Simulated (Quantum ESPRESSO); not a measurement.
# Magnetic state of Cr3SnN from several starts

A self-consistent run ends on one state, which hangs on the start. Several orders of Cr3SnN are started in Quantum ESPRESSO and their energies compared.

Calculated with Quantum ESPRESSO 7.5; LDA; plane waves with GBRV 1.5 LDA potentials, no spin-orbit coupling.

### 1. The structure

It takes space group Pm-3m (No. 221, cubic). The conventional cell has a = 3.937 Å, b = 3.937 Å, c = 3.937 Å, α = 90.00°, β = 90.00°, γ = 90.00°. Cr has 2 N at 1.97 Å nearest. Nearest to Sn lie 12 Cr at 2.78 Å. Nearest to N lie 6 Cr at 1.97 Å. Farther neighbours and most contacts between anions are not listed.

The cell comes from Materials Project 2023-11-01, a database of computed structures, and need not be the stable phase.

### 2. Run 1, typed as ferro +++

The signs are those of the starting moments on the seeded atoms, the atoms that are given a moment.

pw.in

```
&CONTROL
  calculation = 'scf'
  prefix = 'pwscf'
  outdir = './tmp'
  pseudo_dir = './pseudo'
  disk_io = 'nowf'
/
&SYSTEM
  ibrav = 0
  nat = 5
  ntyp = 3
  ecutwfc = 40
  ecutrho = 280
  nbnd = 44
  occupations = 'smearing'
  smearing = 'fd'
  degauss = 0.00999582
  nspin = 2
  starting_magnetization(1) = 0.1786
  starting_magnetization(2) = 0
  starting_magnetization(3) = 0
/
&ELECTRONS
  conv_thr = 1d-08
  electron_maxstep = 150
  mixing_beta = 0.3
/
ATOMIC_SPECIES
Cr     51.9961 cr_lda_v1.5.uspp.F.UPF
Sn    118.7100 sn_lda_v1.4.uspp.F.UPF
N      14.0070 n_lda_v1.2.uspp.F.UPF
CELL_PARAMETERS angstrom
   3.9368860000    0.0000000000    0.0000000000
   0.0000000000    3.9368860000    0.0000000000
   0.0000000000    0.0000000000    3.9368860000
ATOMIC_POSITIONS crystal
Cr      0.5000000000    0.0000000000    0.5000000000
Cr      0.0000000000    0.5000000000    0.5000000000
Cr      0.5000000000    0.5000000000    0.0000000000
Sn      0.0000000000    0.0000000000    0.0000000000
N       0.5000000000    0.5000000000    0.5000000000
K_POINTS automatic
8 8 8 0 0 0
```

Run with:

```console
$ OMP_NUM_THREADS=1 mpirun -n 2 pw.x -nk 2 -in pw.in > pw.out
```

Output:

```text
Program PWSCF v.7.5 starts

     Message from routine setup:
     using ibrav=0 with symmetry is DISCOURAGED, use correct ibrav instead

     K-points division:     npool     =       2
     Subspace diagonalization in iterative solution of the eigenvalue problem:

     G-vector sticks info
     --------------------
     sticks:   dense  smooth     PW     G-vecs:    dense   smooth      PW
     Sum        1229     697    221                32531    13997    2469

     Using Slab Decomposition

     bravais-lattice index     =            0
     lattice parameter (alat)  =       7.4396  a.u.
     unit-cell volume          =     411.7704 (a.u.)^3
     number of atoms/cell      =            5
     number of atomic types    =            3
     number of electrons       =        61.00
     number of Kohn-Sham states=           44
     kinetic-energy cutoff     =      40.0000  Ry
     charge density cutoff     =     280.0000  Ry
     scf convergence threshold =      1.0E-08
     mixing beta               =       0.3000
     number of iterations used =            8  plain     mixing
     Exchange-correlation= SLA  PZ   NOGX NOGC
                           (   1   1   0   0   0   0   0)

     celldm(1)=   7.439636  celldm(2)=   0.000000  celldm(3)=   0.000000
     celldm(4)=   0.000000  celldm(5)=   0.000000  celldm(6)=   0.000000

     crystal axes: (cart. coord. in units of alat)
               a(1) = (   1.000000   0.000000   0.000000 )
               a(2) = (   0.000000   1.000000   0.000000 )
               a(3) = (   0.000000   0.000000   1.000000 )

     reciprocal axes: (cart. coord. in units 2 pi/alat)
               b(1) = (  1.000000  0.000000  0.000000 )
               b(2) = (  0.000000  1.000000  0.000000 )
               b(3) = (  0.000000  0.000000  1.000000 )

     PseudoPot. # 1 for Cr read from file:
     cr_lda_v1.5.uspp.F.UPF
     Pseudo is Ultrasoft + core correction, Zval = 14.0
     Generated by new atomic code, or converted to UPF format
     Using radial grid of  857 points,  6 beta functions with:
                l(1) =   0
                l(2) =   0
                l(3) =   1
                l(4) =   1
                l(5) =   2
                l(6) =   2
     Q(r) pseudized with  8 coefficients,  rinner =    0.950   0.950   0.950
                                                       0.950   0.950

     PseudoPot. # 2 for Sn read from file:
     sn_lda_v1.4.uspp.F.UPF
     Pseudo is Ultrasoft + core correction, Zval = 14.0
     Generated by new atomic code, or converted to UPF format
     Using radial grid of  891 points,  6 beta functions with:
                l(1) =   0
                l(2) =   0
                l(3) =   1
                l(4) =   1
                l(5) =   2
                l(6) =   2
     Q(r) pseudized with  8 coefficients,  rinner =    1.350   1.350   1.350
                                                       1.350   1.350

     PseudoPot. # 3 for N  read from file:
     n_lda_v1.2.uspp.F.UPF
     Pseudo is Ultrasoft + core correction, Zval =  5.0
     Generated by new atomic code, or converted to UPF format
     Using radial grid of  729 points,  4 beta functions with:
                l(1) =   0
                l(2) =   0
                l(3) =   1
                l(4) =   1
     Q(r) pseudized with  8 coefficients,  rinner =    0.900   0.900   0.900

     atomic species   valence    mass     pseudopotential
     Cr               14.00    51.99610     Cr( 1.00)
     Sn               14.00   118.71000     Sn( 1.00)
     N                 5.00    14.00700     N ( 1.00)

     Starting magnetic structure
     atomic species   magnetization
     Cr              0.179
     Sn              0.000
     N               0.000

     48 Sym. Ops., with inversion, found

   Cartesian axes

     site n.     atom                  positions (alat units)
         1        Cr     tau(   1) = (   0.5000000   0.0000000   0.5000000  )
         2        Cr     tau(   2) = (   0.0000000   0.5000000   0.5000000  )
         3        Cr     tau(   3) = (   0.5000000   0.5000000   0.0000000  )
         4        Sn     tau(   4) = (   0.0000000   0.0000000   0.0000000  )
         5        N      tau(   5) = (   0.5000000   0.5000000   0.5000000  )

     number of k points=    35  Fermi-Dirac smearing, width (Ry)=  0.0100
                       cart. coord. in units 2pi/alat
        k(    1) = (   0.0000000   0.0000000   0.0000000), wk =   0.0019531
        k(    2) = (   0.0000000   0.0000000   0.1250000), wk =   0.0117188
        k(    3) = (   0.0000000   0.0000000   0.2500000), wk =   0.0117188
        k(    4) = (   0.0000000   0.0000000   0.3750000), wk =   0.0117188
        k(    5) = (   0.0000000   0.0000000  -0.5000000), wk =   0.0058594
        [... 30 further k-points ...]

     Dense  grid:    32531 G-vectors     FFT dimensions: (  40,  40,  40)

     Smooth grid:    13997 G-vectors     FFT dimensions: (  30,  30,  30)

     Check: negative core charge=   -0.000008
     Generating pointlists ...
     new r_m :   0.2063 (alat units)  1.5344 (a.u.) for type    1
     new r_m :   0.2917 (alat units)  2.1700 (a.u.) for type    2
     new r_m :   0.2063 (alat units)  1.5344 (a.u.) for type    3

     Initial potential from superposition of free atoms

     starting charge      56.9999, renormalised to      61.0000

     negative rho (up, down):  2.845E-03 1.977E-03
     Starting wfcs are   43 randomized atomic wfcs +    1 random wfcs

     Self-consistent Calculation

     iteration #  1     ecut=    40.00 Ry     beta= 0.30
     Davidson diagonalization with overlap
     ethr =  1.00E-02,  avg # of iterations =  5.4

     negative rho (up, down):  3.070E-03 2.960E-03

     total energy              =    -704.34737981 Ry
     estimated scf accuracy    <       7.39950604 Ry

     total magnetization       =     1.85 Bohr mag/cell
     absolute magnetization    =     2.15 Bohr mag/cell

     iteration #  2     ecut=    40.00 Ry     beta= 0.30
     Davidson diagonalization with overlap
     ethr =  1.00E-02,  avg # of iterations =  2.0

     negative rho (up, down):  2.025E-03 3.269E-03

     total energy              =    -705.46339705 Ry
     estimated scf accuracy    <       0.90002067 Ry

     total magnetization       =     4.89 Bohr mag/cell
     absolute magnetization    =     5.19 Bohr mag/cell

     iteration #  3     ecut=    40.00 Ry     beta= 0.30
     Davidson diagonalization with overlap
     ethr =  1.48E-03,  avg # of iterations =  2.2

     negative rho (up, down):  1.049E-03 3.737E-03

     total energy              =    -705.55435152 Ry
     estimated scf accuracy    <       0.13112900 Ry

     total magnetization       =     4.06 Bohr mag/cell
     absolute magnetization    =     4.35 Bohr mag/cell

     [... further iterations left out ...]

     iteration # 21     ecut=    40.00 Ry     beta= 0.30
     Davidson diagonalization with overlap
     ethr =  2.92E-10,  avg # of iterations =  2.1

     negative rho (up, down):  1.978E-03 2.147E-03

     total energy              =    -705.60337960 Ry
     estimated scf accuracy    <       0.00000048 Ry

     total magnetization       =     0.17 Bohr mag/cell
     absolute magnetization    =     0.18 Bohr mag/cell

     iteration # 22     ecut=    40.00 Ry     beta= 0.30
     Davidson diagonalization with overlap
     ethr =  2.92E-10,  avg # of iterations =  3.3

     negative rho (up, down):  2.040E-03 2.084E-03

     total energy              =    -705.60329587 Ry
     estimated scf accuracy    <       0.00000025 Ry

     total magnetization       =     0.15 Bohr mag/cell
     absolute magnetization    =     0.17 Bohr mag/cell

     iteration # 23     ecut=    40.00 Ry     beta= 0.30
     Davidson diagonalization with overlap
     ethr =  2.92E-10,  avg # of iterations =  5.2

     negative rho (up, down):  2.063E-03 2.062E-03

     total energy              =    -705.60337157 Ry
     estimated scf accuracy    <       0.00000002 Ry

     total magnetization       =     0.04 Bohr mag/cell
     absolute magnetization    =     0.04 Bohr mag/cell

     iteration # 24     ecut=    40.00 Ry     beta= 0.30
     Davidson diagonalization with overlap
     ethr =  2.60E-11,  avg # of iterations =  5.8

     negative rho (up, down):  2.063E-03 2.062E-03

     Magnetic moment per site  (integrated on atomic sphere of radius R)
     atom   1 (R=0.206)  charge= 10.9556  magn= -0.0004
     atom   2 (R=0.206)  charge= 10.9556  magn= -0.0004
     atom   3 (R=0.206)  charge= 10.9556  magn= -0.0004
     atom   4 (R=0.292)  charge= 11.8207  magn=  0.0000
     atom   5 (R=0.206)  charge=  4.3419  magn=  0.0000

     End of self-consistent calculation

     [... lines left out ...]
     the Fermi energy is    17.3217 ev

!    total energy              =    -705.60338290 Ry
     estimated scf accuracy    <          6.6E-09 Ry
     smearing contrib. (-TS)   =      -0.02913445 Ry
     internal energy E=F+TS    =    -705.57424844 Ry

     The total energy is F=E-TS. E is the sum of the following terms:
     one-electron contribution =    -233.91598999 Ry
     hartree contribution      =     156.06467494 Ry
     xc contribution           =    -114.52218798 Ry
     ewald contribution        =    -513.20074541 Ry

     total magnetization       =    -0.00 Bohr mag/cell
     absolute magnetization    =     0.00 Bohr mag/cell

     convergence has been achieved in  24 iterations

=------------------------------------------------------------------------------=
   JOB DONE.
=------------------------------------------------------------------------------=
```

Wall time 1.7 min (2 MPI ranks of Arm Neoverse V2, shared host); peak memory 0.26 GiB; 3.4 min of CPU time.

Spin moment in the atom's sphere by atom:

```csv
atom,spin moment in the atom's sphere (μB)
Cr1,-0.0004
Cr2,-0.0004
Cr3,-0.0004
Sn4,0.0000
N5,0.0000
```

Read from the output:

```
smearing term TS       : 0.3964 eV
magnetization          : 0 μB
absolute magnetization : 0 μB
final state            : non-magnetic
```

Valence density in the ac plane at fractional y = 0.500, with atoms of Cr and N within 0.2 Å of it. It is the smooth field of the valence electrons, not physical close to the nuclei.

Ten even steps from '_' (0 e/Å³) to '@' (13 e/Å³), each cell a mean:
```
__________--@@@@%%::________
__________..--++--__________
____________________________
____________________________
--..__________..__________::
@@##..____..::::..______--%%
==@@::____..::::::..____++@@
@@%%::____..::::::______--@@
++--________......______..--
____________________________
____________________________
____________::::..__________
__________--%%@@##..________
__________++@@==@@--________
```
Columns run along a (3.9 Å), rows up along c (3.9 Å). Atoms in or near the plane, at fractional coordinates: Cr at (0.00, 0.50), Cr at (0.50, 0.00), N at (0.50, 0.50).

[end of part 1 of 2]

[Logs and program files are shortened in this print: banners, set-up blocks, solver, clock and traceback lines can be left out without a mark of their own.]

[Logs are printed without paths, hosts, clocks, repeated set-up lines and the standing remarks that a program may print on its own settings, such as how far it seeks lower states.]

[Hosts, paths, dates, database ids (printed as entryN), source tags and the programs' standing remarks are cut or masked in the printed files.]

[Where a cell is said to come from a database of computed structures, the database is the Materials Project.]
